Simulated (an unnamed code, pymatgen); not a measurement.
## Mg₃As: Debye–Waller damping

Space group P6_3/mmc (no. 194), a = 5.9334 Å, c = 5.2807 Å.

```
site  atom       x       y    z
  2c    As     1/3     2/3  1/4
  6h    Mg  0.8321  0.6643  1/4
```

A made-up structure: cell and coordinates come from a r2SCAN relaxation of a made-up starting structure.

Calculated with pymatgen: kinematic powder X-ray diffraction, neutral independent atoms without anomalous dispersion, Lorentz-polarisation factor of an unpolarised beam without monochromator.

Radiation: Cu Kα (mean) X-rays, λ = 1.54184 Å; the 25 strongest lines, those present in all columns. Columns: (0) no thermal factor; (1) isotropic B of 1.06 Å² (As) and 1.42 Å² (Mg); (2) isotropic B of 2.12 Å² (As) and 2.84 Å² (Mg); (3) larger B, to be found. The cell is held.

```
2θ (°)  hkl  s² (Å⁻²)  I (0)  I (1)  I (2)  I (3)
 17.26  100    0.0095   15.2   16.8   18.5   22.6
 24.17  101    0.0184   38.6   42.0   45.6   53.9
 30.12  110    0.0284   15.0   16.0   17.1   19.5
 33.95  002    0.0359   32.8   33.7   34.6   36.5
 34.92  200    0.0379   22.7   23.2   23.8   24.8
 38.33  102    0.0453    4.1    4.3    4.4    4.7
 38.99  201    0.0468  100.0  100.0  100.0  100.0
 46.02  112    0.0643    9.3    9.3    9.3    9.3
 46.77  210    0.0663    2.0    2.0    2.0    2.0
 49.50  202    0.0737   16.4   15.4   14.4   12.6
 50.04  211    0.0752   11.3   11.1   10.8   10.4
 53.50  300    0.0852    3.0    2.9    2.8    2.6
 55.16  103    0.0902    4.0    3.8    3.7    3.3
 56.48  301    0.0942    0.0    0.0    0.0    0.0
 59.04  212    0.1021    2.0    1.9    1.8    1.5
 62.63  220    0.1136   15.8   13.4   11.4    8.2
 64.13  203    0.1186   22.0   18.5   15.5   10.9
 64.89  302    0.1211    3.3    3.0    2.7    2.2
 65.50  310    0.1231    0.9    0.8    0.7    0.5
 68.15  311    0.1321    4.3    3.8    3.4    2.6
 71.46  004    0.1434    3.5    2.8    2.2    1.4
 72.47  213    0.1470    3.8    3.3    2.8    2.0
 73.19  222    0.1495   19.6   15.2   11.8    7.2
 73.76  400    0.1515    2.4    1.8    1.4    0.9
 74.16  104    0.1529    0.6    0.5    0.4    0.3
```

**Question.** What mean B follows from the first and last columns?

ln(I/I₀) falls as −2B s², with s = sin θ/λ. The slope over the lines that keep I > 1.5 is -8.51 Å², so B ≈ 4.25 Å². The last column used isotropic B of 4.24 Å² (As) and 5.68 Å² (Mg); the stronger scatterers weigh most. In terms of ⟨u²⟩ = B/8π², that is 0.0539 Å².

Wall times in the study that this comes from, which may hold more runs than are used here (Mg3As), all on 4 threads of Intel Xeon Platinum 8488C (Sapphire Rapids), shared host:

| program | run | level | atoms | k-mesh | cutoff | runs | wall time |
| --- | --- | --- | --- | --- | --- | --- | --- |
| pymatgen | X-ray powder pattern | – | – | – | – | 4 | 1.6 to 2.1 s each |
| unnamed code | cell relaxation | r2SCAN | 8 | 5×5×5 | 500 eV | 1 | 18 s |

[Logs are printed without paths, hosts, clocks, repeated set-up lines and the standing remarks that a program may print on its own settings, such as how far it seeks lower states.]

[A formula made up here can match a known compound.]
